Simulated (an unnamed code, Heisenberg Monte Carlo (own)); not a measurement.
# 1 ML Co on Ta(110), 1 substrate layers: the spin model worked by hand

Given the computed couplings of 1 ML Co on Ta(110), 1 substrate layers, work out by hand what they imply, and check the program's own numbers.

Method: LDA; plane-wave spin-polarised DFT, collinear, PAW, exchange couplings from one run's states; PAW set soft_1, in the unnamed code.

In doubt: couplings from runs with rigid moments are approximate, which bears on exchange couplings and what follows from them.

### Step 1. The structure

The cell holds 2 atoms: 1 Ta and 1 Co. Its edges and angles: a = 2.860 Å, b = 2.860 Å, c = 16.111 Å, α = 90.0°, β = 90.0°, γ = 109.5°. pseudomorphic film on a typed substrate lattice, hard-sphere layer spacings, unrelaxed, 14 A of vacuum. Vacuum lies along c.

### Step 2. The couplings

Contents of input.yaml:

```yaml
crystal:
  lattice:
    - [1.65128, -2.335263, 0.0]
    - [1.65128, 2.335263, 0.0]
    - [0.0, 0.0, 16.110911]
  atoms:
    - { symbol: Ta, position: [0.0, 0.0, 0.434488] }
    - { symbol: Co, position: [0.5, 0.5, 0.565512], spin: 1.5 }
magnetization:
  spin_polarized: true
kpoints:
  mp_grid: { grid: [14, 14, 1] }
  band_path:
    path:
      - [0.0, 0.0, 0.0]
      - [0.5, -0.5, 0.0]
      - [0.6250000459, -0.3749999541, 0.0]
      - [0.3749999541, 0.3749999541, 0.0]
      - [0.0, 0.0, 0.0]
      - [0.5, 0.0, 0.0]
    npoints: 11
hamiltonian:
  xc: lda
  pseudopotentials: { kind: paw, paw: { folder: soft_1 }, xc_functional: pbe }
scf:
  occupations: { method: fermi_dirac, width: 0.15 }
  lower_state_search: "off"
output:
  write_bands: true
  eigenstates:
    nscf_kmesh: { grid: [24, 24, 1] }
    top_band: c30
    exchange_couplings: { magnetic: [{ species: Co }] }
checkpoint:
  read: ground.run
```

Command:

```bash
> dft run input.yaml --threads 4 --pin off --max-ram 8192MiB --backend cpu --events-out ev --progress --plain --runs-dir out
```

Numbers of over 12 decimals in the logs are rounded to 6 here.

The program printed:

```text
[...]
k-point 0 ↑: bands = [... 11 lower, -0.9044, -0.7582, -0.7480, -0.5118, -0.0145, 0.5751, 1.9089, 3.8628, ... 2 higher]
  k-point 1 ↑: bands = [... 11 lower, -0.9641, -0.7783, -0.7065, -0.5537, 0.0481, 0.6457, 1.8659, 3.8134, ... 2 higher]
  k-point 2 ↑: bands = [... 11 lower, -1.0941, -0.7838, -0.6707, -0.6241, 0.1741, 0.7980, 1.8228, 3.7711, ... 2 higher]
  k-point 56 ↓: bands = [... 11 lower, -0.3494, 0.6968, 1.0748, 1.5107, 2.6650, 2.9808, 3.0765, 6.3505, ... 2 higher]
[key lines of the parts left out:]
SCF converged after 3 iterations
Magnetization: 1.5077 μB (15.7538 up, 14.2462 down)
Free energy (F): -14742.726989 eV
Fermi energy:    0.838991 eV
```

It took 4.1 min on 4 threads of Arm Neoverse V2, shared host; peak memory 1.5 GiB.

This run about the ferromagnetic state, at constrained moments, gave the couplings below. The convention is E = −Σ J_ij e_i·e_j over ordered pairs of unit vectors, so every pair counts twice and J > 0 favours parallel moments. The Co atoms that carry the moments see the same couplings, so one of them stands for all; s is +1 for neighbours whose moment is parallel in this state and −1 for opposed ones.

```csv
distance (Å),neighbours z,s,J (meV)
2.86,4,+1,11.1
3.30,2,+1,-1.82
4.67,2,+1,1.93
5.48,4,+1,1.14
5.72,4,+1,-0.305
```

Shells beyond 5.72 Å are left out: from this cut on the running sum stays, over the next shells, within 2.5 % of the sum out to 6.6 Å, so closeness to the program's value is partly built in; the exercise shows the formula.

### Step 3. Mean-field temperature

Replace the neighbours of one spin by their thermal mean, ⟨e_j⟩ = s_j m ẑ. Since each pair enters the energy twice, the spin feels E = −h e_z with h = 2 J₀ m and J₀ = Σ z s J. A classical unit vector in this field has m = L(h/k_BT), and the Langevin function starts as L(x) ≈ x/3. A solution with m ≠ 0 first appears where 2 J₀/(3 k_BT) = 1.

| distance (Å) | z × s × J | term (meV) | running J₀ (meV) | 2 J₀/3k_B (K) |
| --- | --- | --- | --- | --- |
| 2.86 | 4 × (+1) × (11.1) | 44.4 | 44.4 | 344 |
| 3.30 | 2 × (+1) × (-1.82) | -3.64 | 40.8 | 315 |
| 4.67 | 2 × (+1) × (1.93) | 3.86 | 44.6 | 345 |
| 5.48 | 4 × (+1) × (1.14) | 4.56 | 49.2 | 380 |
| 5.72 | 4 × (+1) × (-0.305) | -1.22 | 48.0 | 371 |

With k_B = 0.08617 meV/K: T = 2 × 47.96 / (3 × 0.08617) = 371 K. The program, summing all shells, gives 380 K.

### Step 4. A magnon energy

A small precession e_i ∝ exp(iq·R_i) about the ferromagnet obeys ħω(q) = (2g/μ)[J(0) − J(q)], without damping, with g = 2, μ = 1.510 the moment in Bohr magnetons that a rotation carries, and J(q) = Σ J cos(q·R). At the point Y, q = (0.500, -0.500, 0.000) in fractions of the reciprocal vectors:

| distance (Å) | z | Σ cos(q·R) | (z − Σ cos) × J (meV) |
| --- | --- | --- | --- |
| 2.86 | 4 | -4.00 | 88.8 |
| 3.30 | 2 | 2.00 | 0 |
| 4.67 | 2 | 2.00 | 0 |
| 5.48 | 4 | -4.00 | 9.12 |
| 5.72 | 4 | 4.00 | 0 |

The sum is 97.9 meV, so ħω = 4 × 97.92 / 1.510 = 259 meV. The program's branch has 264 meV there.

### Step 5. Energies of other orders

The energy of a collinear order is −Σ z s J a spin, with the signs s of that order. Summed by program over every pair out to 6.6 Å, against the free energies of self-consistent runs at a smearing of 0.15 eV (meV a magnetic atom, above «ferro +»; q in fractions of the reciprocal vectors of the smallest cell):

| typed order | from the couplings | self-consistent | largest moment (μB) |
| --- | --- | --- | --- |
| antiferro q=(0,1/2,0) +− | 49.6 | 48.5 | 1.46 |
| antiferro q=(1/2,1/2,0) +− | 98.2 | 80.2 | 1.27 |

### Step 6. What came out

```
J₀ from the table                       : 48.0 meV
mean-field temperature by hand          : 371 K
mean-field temperature of the program   : 380 K
magnon at Y, by hand and by the program : 259 and 264 meV
```

**Reading.** The table gives J₀ = 48.0 meV and a mean-field temperature of 371 K, 2.4 % from the program's value. Summed by distance, the neighbours at 2.86 Å support the order most, with 44.4 meV. The negative terms, 2 of 5, work against the order and lower J₀ by 4.86 meV together. The couplings miss the energies of the other orders by up to 23 %; leaving out the last 1 Å of pairs moves the sums by under 0.01 meV.

To bear in mind: Isotropic couplings in fewer than three dimensions give no order above 0 K, so the mean-field number is a scale of the couplings and no transition. Couplings at another state differ pair by pair by 22 % of their summed size (both at constrained moments), so a Heisenberg model is only rough here. In sibling runs with other settings (the kind of rotation and strain; 1 of 4 at rigid moments) the mean-field temperature, where this order stays the lowest by its couplings, runs from 337 to 470 K. This exercise is set only for crystals whose listed pairs give the program's mean-field value within 4 %, so that agreement is no test of the method. Temperatures are for classical spins of fixed length. The program's own search for lower states was off in the run that this rests on.

[Logs and program files are shortened in this print: banners, set-up blocks, solver, clock and traceback lines can be left out without a mark of their own.]

[Logs are printed without paths, hosts, clocks, repeated set-up lines and the standing remarks that a program may print on its own settings, such as how far it seeks lower states.]

[Hosts, paths, dates, database ids (printed as entryN), source tags and the programs' standing remarks are cut or masked in the printed files.]

[Where a cell is said to come from a database of computed structures, the database is the Materials Project.]
